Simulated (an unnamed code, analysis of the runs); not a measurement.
# Scatterers in a Pb-Sn chain started as a zigzag

Which defect blocks the current most, and in which spin?

Program: the unnamed code. Level of theory: DFT PBE, plane waves, PAW; relaxation of a chain's period, in the first sound run; inputs show where later runs differ. Results are calculated unless marked as measured.

This is a report of a sequence of runs, with most program output left out.

## 1. The starting structure

The cell holds 2 atoms: 1 Pb and 1 Sn. Its edges and angles: a = 9.000 Å, b = 7.500 Å, c = 4.882 Å, α = 90.0°, β = 90.0°, γ = 90.0°. Vacuum lies along a and b. The structure's axis is c.

## 2. Relaxation of atoms and period

Band widths follow the bond lengths, so the chain is relaxed first. The atoms and the third cell vector are free; the box across stays fixed as vacuum. Moments are seeded so that a magnetic state can form if it lies lower. A Fermi-Dirac smearing is set since the result may be a metal. The pressure printed is a third of the stress's trace over the whole box, vacuum included; only the stress along the axis is relaxed.

input.yaml reads:

```yaml
crystal:
  lattice:
    - [9.0, 0.0, 0.0]
    - [0.0, 7.5, 0.0]
    - [0.0, 0.0, 4.8818172409]
  atoms:
    - { symbol: Pb, position: [0.427896992, 0.5, 0.0], spin: 0.5 }
    - { symbol: Sn, position: [0.572103008, 0.5, 0.5], spin: 0.5 }
magnetization:
  spin_polarized: true
kpoints:
  mp_grid: { grid: [1, 1, 17] }
scf:
  occupations: { method: fermi_dirac, width: 0.05 }
hamiltonian:
  xc: pbe
relax:
  cell: { fix: [a, b, alpha, beta, gamma] }
  max_steps: 60
```

The run is started by

```console
> dft run input.yaml --threads 4 --pin off --max-ram 8192MiB --backend cpu --events-out ev --progress --plain --runs-dir out
```

Wall time 12 s (4 threads of Intel Xeon 6975P-C (Granite Rapids), shared host); peak memory 0.69 GiB; 43 s of CPU time.

Relaxation path:

```
step  energy less that of the first step (eV)  largest force component (eV/Å)  pressure (GPa)  volume (Å³)
   1                                   0.0000                          0.6701            0.38       329.52
   2                                  -0.0320                          0.4949           -0.22       323.14
   3                                  -0.0666                          0.0297            0.05       323.96
   4                                  -0.0669                          0.0179            0.06       323.64
   5                                  -0.0679                          0.0110            0.12       321.47
   6                                  -0.0680                          0.0014            0.11       321.21
  7*                                  -0.0677                          0.0016            0.11       321.21
```

Relaxation steps marked * repeat the geometry before them on a plane-wave basis chosen anew for their cell, so energy and pressure can jump there.

Forces are held to the 4 operations that the run works with; a distortion that breaks them can't arise in this run.

```
cell as run  before  after  change
      c (Å)   4.882  4.759  -2.5 %
```

The atoms that moved most (Å, along periodic axes as changes of fractional coordinates times the final cell, across vacuum about the mean position):

```
atom      dx     dy     dz  length
 Pb1  -0.119  0.000  0.000   0.119
 Sn2   0.119  0.000  0.000   0.119
```

The relaxed structure:

```xyz
2
Lattice="9.0000 0.0000 0.0000 0.0000 7.5000 0.0000 0.0000 0.0000 4.7587" Properties=species:S:1:pos:R:3
Pb    3.7322    3.7500    0.0000
Sn    5.2678    3.7500    2.3793
```

This step gave:

| Quantity | Value |
| --- | --- |
| energy at zero smearing | -17928.4605 eV |
| cell length along the wire | 4.759 Å |

The cell's length comes to 4.759 Å with no moment.

## 3. Bands of the perfect wire

This step: DFT PBE, plane waves, PAW; channels and complex bands of a perfect chain (unnamed code).

At the relaxed period the Bloch states of the perfect chain are found at each energy: those that move forward count the open channels, and those that decay describe how a disturbance dies away inside the wire itself. An energy step of 0.035 eV is under the 0.039 eV that the program asks for its thermal average at 300 K.

input.yaml, the sections that differ from step 2:

```yaml
crystal:
  lattice:
    - [9.0, 0.0, 0.0]
    - [0.0, 7.5, 0.0]
    - [0.0, 0.0, 4.7586621269]
  atoms:
    - { symbol: Pb, position: [0.414691956, 0.5, 0.0] }
    - { symbol: Sn, position: [0.585308044, 0.5, 0.5] }
output:
  transmission:
    e_range: [-2, 2]
    de: 0.035
    kmesh: [1, 1]
    reduced_basis: true
    leads: [[0, 0]]
# kpoints, scf, hamiltonian: as in step 2
# magnetization: removed
# relax: removed
```

Run time: 14 s. Hardware: 4 threads; peak memory 0.77 GiB.

Numbers from this step:

```
energy at zero smearing                                  : -17928.4604 eV
channels at the energy nearest the Fermi level, one spin : 2
conductance of the lead as this run defines it           : 2.000 G₀
band gap                                                 : 0 eV
```

The open channels of the lead, one spin by energy, zero at the Fermi level:

energy (eV), open channels of the lead, one spin and a bar:
```
   -1.615       0.00 
   -1.405       2.00 ##############################
   -1.195       2.00 ##############################
   -0.985       2.00 ##############################
   -0.810       0.00 
   -0.600       2.00 ##############################
   -0.390       2.00 ##############################
   -0.215       2.00 ##############################
   -0.005       2.00 ##############################
    0.205       2.00 ##############################
    0.415       2.00 ##############################
    0.590       2.00 ##############################
    0.800       2.00 ##############################
    1.010       1.00 ###############
    1.185       1.00 ###############
    1.395       2.00 ##############################
    1.605       2.00 ##############################
    1.815       2.00 ##############################
```

The slowest values at each energy, most degenerate partners merged, listed up to 1.5 1/Å. The Im kz of the slowest decaying states by energy, zero at the Fermi level:

```
energy (eV)  decay 1 (Å⁻¹)  decay 2 (Å⁻¹)  decay 3 (Å⁻¹)  decay 4 (Å⁻¹)
     -2.000          0.236          0.545          0.956           1.21
     -1.790          0.186          0.496          0.931           1.19
     -1.615          0.127          0.451          0.909           1.17
     -1.405          0.389          0.881           1.15           1.22
     -1.195          0.314          0.853           1.12           1.19
     -0.985          0.213          0.823           1.10           1.17
     -0.810        0.00421         0.0174         0.0238          0.796
     -0.600         0.0894          0.763           1.05           1.12
     -0.390          0.113          0.727           1.03           1.10
     -0.215          0.123          0.696           1.00           1.08
     -0.005          0.128          0.655          0.976           1.05
      0.205          0.129          0.610          0.947           1.02
      0.415          0.124          0.559          0.917          0.991
      0.590          0.118          0.510          0.891          0.966
      0.800          0.104          0.433          0.859          0.935
      1.010         0.0871          0.252          0.826          0.903
      1.185         0.0610          0.283          0.797          0.875
      1.395          0.294          0.761          0.839          0.967
      1.605          0.294          0.723          0.802          0.941
      1.815          0.287          0.683          0.762          0.914
```

By hand: the program gives 2.2957 × 10^14 S/m² over the cell's cross-section of 67.50 Å² = 6.750 × 10^-19 m², so one cell conducts 1.550 × 10^-4 S. Divided by G0 = 2e²/h = 7.748 × 10^-5 S this is 2.00 G0, a resistance of 6.45 kΩ.

At the computed energy nearest the Fermi level there are 2 channels a spin, and the thermal average gives 2.00 G₀.

## 4. Relaxation of the scattering region

This step: DFT PBE, plane waves, PAW; relaxation of a junction in a chain, ends held (unnamed code).

System of this step: Pb-Sn chain started as a zigzag, one Pb replaced by Sb. The cell holds 14 atoms: 6 Pb, 7 Sn and 1 Sb. Cell: a = 9.000 Å, b = 7.500 Å, c = 33.311 Å, α = 90.0°, β = 90.0°, γ = 90.0°. Regions: held atoms, 12 atoms (6 Pb and 6 Sn); free atoms, 2 atoms (1 Sb and 1 Sn). Vacuum lies along a and b. The structure's axis is c.

2 atoms at the defect are free to relax, while 12 stay where the perfect chain has them, so that the ends still repeat as a lead.

input.yaml reads:

```yaml
crystal:
  lattice:
    - [9.0, 0.0, 0.0]
    - [0.0, 7.5, 0.0]
    - [0.0, 0.0, 33.3106348881]
  atoms:
    - { symbol: Pb, position: [0.414691956, 0.5, 0.0] }
    - { symbol: Sn, position: [0.585308044, 0.5, 0.071428571] }
    - { symbol: Pb, position: [0.414691956, 0.5, 0.142857143] }
    - { symbol: Sn, position: [0.585308044, 0.5, 0.214285714] }
    - { symbol: Pb, position: [0.414691956, 0.5, 0.285714286] }
    - { symbol: Sn, position: [0.585308044, 0.5, 0.357142857] }
    - { symbol: Sb, position: [0.414691956, 0.5, 0.428571429] }
    - { symbol: Sn, position: [0.585308044, 0.5, 0.5] }
    - { symbol: Pb, position: [0.414691956, 0.5, 0.571428571] }
    - { symbol: Sn, position: [0.585308044, 0.5, 0.642857143] }
    - { symbol: Pb, position: [0.414691956, 0.5, 0.714285714] }
    - { symbol: Sn, position: [0.585308044, 0.5, 0.785714286] }
    - { symbol: Pb, position: [0.414691956, 0.5, 0.857142857] }
    - { symbol: Sn, position: [0.585308044, 0.5, 0.928571429] }
kpoints:
  mp_grid: { grid: [1, 1, 2] }
scf:
  occupations: { method: fermi_dirac, width: 0.05 }
hamiltonian:
  xc: pbe
relax:
  constraints: [{ sites: [0, 1, 2, 3, 4, 5, 8, 9, 10, 11, 12, 13] }]
  f_tol: 0.03
  max_steps: 40
```

It took 21 s on 4 threads; peak memory 3.2 GiB.

The steps of the relaxation:

```
step  energy less that of the first step (eV)  largest force component (eV/Å)
   1                                   0.0000                          0.7686
   2                                  -0.0550                          0.2571
   3                                  -0.0631                          0.0132
   4                                  -0.0631                          0.0130
   5                                  -0.0635                          0.0126
   6                                  -0.0637                          0.0022
```

The atoms that moved most (Å):

```
atom      dx     dy      dz  length
 Sn8  -0.113  0.000  -0.195   0.225
 Sb7  -0.070  0.000  -0.120   0.139
```

This step gave:

- energy at zero smearing: -120077.7377 eV

The largest force component on a free atom ends at 0.002 eV/Å, under the limit of 0.03. Sb ends nearest to Sn at 2.75 Å and Sn at 2.77 Å.

## 5. The open system

This step: DFT PBE, plane waves, PAW; transmission of a junction in a chain (unnamed code).

The cell is now read as a scatterer between two semi-infinite leads, named by two sites one period apart. The scattering states in its self-consistent potential are matched to the leads' states at each energy. One point across is taken, as for a wire in vacuum.

input.yaml reads:

```yaml
crystal:
  lattice:
    - [9.0, 0.0, 0.0]
    - [0.0, 7.5, 0.0]
    - [0.0, 0.0, 33.3106348881]
  atoms:
    - { symbol: Pb, position: [0.414691956, 0.5, 1.0e-10] }
    - { symbol: Sn, position: [0.585308044, 0.5, 0.0714285711] }
    - { symbol: Pb, position: [0.414691956, 0.5, 0.1428571431] }
    - { symbol: Sn, position: [0.585308044, 0.5, 0.2142857141] }
    - { symbol: Pb, position: [0.414691956, 0.5, 0.2857142861] }
    - { symbol: Sn, position: [0.585308044, 0.5, 0.3571428571] }
    - { symbol: Sb, position: [0.4069298738, 0.5, 0.4249748354] }
    - { symbol: Sn, position: [0.5727856185, 0.5, 0.4941478429] }
    - { symbol: Pb, position: [0.414691956, 0.5, 0.5714285711] }
    - { symbol: Sn, position: [0.585308044, 0.5, 0.6428571431] }
    - { symbol: Pb, position: [0.414691956, 0.5, 0.7142857141] }
    - { symbol: Sn, position: [0.585308044, 0.5, 0.7857142861] }
    - { symbol: Pb, position: [0.414691956, 0.5, 0.8571428571] }
    - { symbol: Sn, position: [0.585308044, 0.5, 0.9285714286] }
kpoints:
  mp_grid: { grid: [1, 1, 4] }
scf:
  occupations: { method: fermi_dirac, width: 0.05 }
hamiltonian:
  xc: pbe
output:
  transmission:
    e_range: [-2, 2]
    de: 0.035
    kmesh: [1, 1]
    reduced_basis: true
    leads: [[12, 0]]
  dos: { projected: true, e_range: [-4, 3] }
  write_potential: true
  write_density: true
  volumetric_format: npy
```

Run time: 53 s. Hardware: 4 threads; peak memory 3.4 GiB; 2.7 min of CPU time.

This step gave:

* energy at zero smearing: -120077.7436 eV
* transmission at the energy nearest the Fermi level, one spin: 1.655
* step of the lead's Hamiltonian: 49.3 meV
* conductance of the junction: 1.649 G₀

Transmission, one spin against energy, zero at the Fermi level:

```
energy (eV)  transmission, one spin
      -2.00                       0
      -1.90                       0
      -1.79                       0
      -1.69                       0
      -1.58                       0
      -1.48                  0.0592
      -1.37                   0.519
      -1.23                   0.802
      -1.12                   0.889
      -1.05                   0.907
      -1.02                   0.906
      -0.92                   0.841
      -0.81                  0.0254
      -0.70                    1.22
      -0.60                    1.35
      -0.49                    1.44
      -0.39                    1.53
      -0.28                    1.61
      -0.18                    1.66
      -0.11                    1.67
      -0.07                    1.67
      -0.01                    1.65
       0.07                    1.62
       0.17                    1.54
       0.28                    1.43
       0.38                    1.31
       0.48                    1.20
       0.59                    1.13
       0.69                   0.102
       0.80                   0.228
       0.91                   0.706
       1.01                   0.811
       1.11                   0.866
       1.22                   0.896
       1.36                    1.28
       1.47                    1.65
       1.57                    1.73
       1.60                    1.73
       1.68                    1.73
       1.78                    1.69
       1.89                    1.62
       1.99                    1.54
```

Table of open channels of the lead, one spin by energy, zero at the Fermi level:

```
energy (eV)  open channels of the lead, one spin
     -1.615                                    0
     -1.405                                    2
     -1.195                                    2
     -0.985                                    2
     -0.810                                    1
     -0.600                                    2
     -0.390                                    2
     -0.215                                    2
     -0.005                                    2
      0.205                                    2
      0.415                                    2
      0.590                                    2
      0.800                                    2
      1.010                                    1
      1.185                                    1
      1.395                                    2
      1.605                                    2
      1.815                                    2
```

Projected DOS an atom over height of the atomic layer and energy from the Fermi level. Layers: Pb Sn Pb Sn Pb Sn Sb Sn Pb Sn Pb Sn Pb Sn (hydrogen named only where alone); broadened by a Gaussian of 0.15 eV, since few k-points sample the long cell.

Ten even steps from '_' (0.00 states/eV) to '@' (2.75 states/eV), each cell a mean:
```
::..::::..--::==::::::..::..
--::::::..::..--::--::::--::
--++==++--::::--==++====--++
------++==--::======------==
----::::--==::----::::--::::
::----::----::----::----::--
::--::::----::------::--::--
------====::::::====::------
==++++**--::..::==**++++==++
++++++++----==----++++++++**
==++++++--==@@==--==++++==--
======--::::==::::--==++==++
........::==%%==::..........
________::==%%==::__________
____________________________
____________________________
____________________________
____________________________
____________________________
____________________________
____________________________
____________________________
```
Columns: height of the atomic layer (Å) from 3.3e-9 to 30.9 (not evenly spaced); rows upwards: energy from the Fermi level (eV) from -3.98 to 1.47.

By hand: the program gives 1.8924 × 10^14 S/m² over the cell's cross-section of 67.50 Å² = 6.750 × 10^-19 m², so one cell conducts 1.277 × 10^-4 S. Divided by G0 = 2e²/h = 7.748 × 10^-5 S this is 1.65 G0, a resistance of 7.83 kΩ.

The conductance is 1.65 G₀, with 2 channels a spin open in the lead. The lead's Hamiltonian steps by 49.3 meV, which the program calls too much for a lead.

## 6. Landauer integrals

This step: Landauer integrals over the computed T(E), interpolated linearly between its energies (analysis of the runs above).

Conductance and thermopower are moments of T(E) over the thermal window; sliding the window along E stands for a gate that leaves T(E) rigid.

Numbers from this step:

```yaml
conductance_at_300_k_interpolated_from_t_e: 1.648 G₀
thermopower_at_300_k: 1.700 μV/K
lorenz_number_over_l0: 0.9916
```

T(E) held rigid; rough near sharp steps of T(E). Table of conductance at 300 K by shift of the leads' level:

```
shift of the leads' level (eV)  conductance at 300 K (G₀)
                         -1.55                     0.0131
                         -1.40                      0.397
                         -1.25                      0.764
                         -1.10                      0.891
                         -0.95                      0.856
                         -0.80                      0.647
                         -0.65                       1.28
                         -0.50                       1.44
                         -0.35                       1.56
                         -0.20                       1.65
                         -0.05                       1.66
                          0.15                       1.55
                          0.30                       1.40
                          0.45                       1.24
                          0.60                       1.08
                          0.75                      0.189
                          0.90                      0.665
                          1.05                      0.832
                          1.20                      0.891
                          1.35                       1.18
                          1.50                       1.67
                          1.65                       1.73
```

T(E) held rigid; rough near sharp steps of T(E). The thermopower at 300 K by shift of the leads' level:

shift of the leads' level (eV), thermopower at 300 K (μV/K) and a bar from the least value:
```
    -1.55       -347 
    -1.40        -64 ######################
    -1.25        -14 ##########################
    -1.10         -3 ###########################
    -0.95         10 ############################
    -0.80        -46 ########################
    -0.65         -9 ###########################
    -0.50         -4 ###########################
    -0.35         -3 ###########################
    -0.20         -2 ###########################
    -0.05          1 ###########################
     0.15          4 ############################
     0.30          6 ############################
     0.45          6 ############################
     0.60         18 #############################
     0.75         35 ##############################
     0.90        -25 #########################
     1.05         -5 ###########################
     1.20         -3 ###########################
     1.35        -30 #########################
     1.50         -5 ###########################
     1.65          0 ###########################
```

The two levels move by half the bias each and T(E) is held rigid. Table of current from the zero-bias T(E) by bias:

```
bias (V)  current from the zero-bias T(E) (μA)
   0.000                                     0
   0.100                                  12.8
   0.200                                  25.4
   0.300                                  38.0
   0.400                                  50.3
   0.500                                  62.4
   0.600                                  74.2
   0.700                                  85.6
   0.800                                  96.7
   0.900                                   107
   1.000                                   118
   1.100                                   128
   1.200                                   137
   1.300                                   146
   1.400                                   154
   1.500                                   159
   1.600                                   163
   1.700                                   167
   1.800                                   172
   1.900                                   178
   2.000                                   184
```

By hand, Mott's formula: S = −(π²k²T/3e) d ln T/dE, and π²k²T/3e = 7.33 μV/K × eV at 300 K. The computed T is 1.67 at -0.075 eV and 1.62 at +0.065 eV, so d ln T/dE ≈ -0.223 per eV and S ≈ 1.64 μV/K, against 1.70 from the integrals.

The thermopower is 1.70 μV/K. The Lorenz ratio is 0.99, where the Wiedemann-Franz law gives 1. Moving the level by up to 0.1 eV either way gives 0.017 to 3.3 μV/K.

(Continued in part 2 of 2.)

[Logs are printed without paths, hosts, clocks, repeated set-up lines and the standing remarks that a program may print on its own settings, such as how far it seeks lower states.]

[Hosts, paths, dates, database ids (printed as entryN), source tags and the programs' standing remarks are cut or masked in the printed files.]
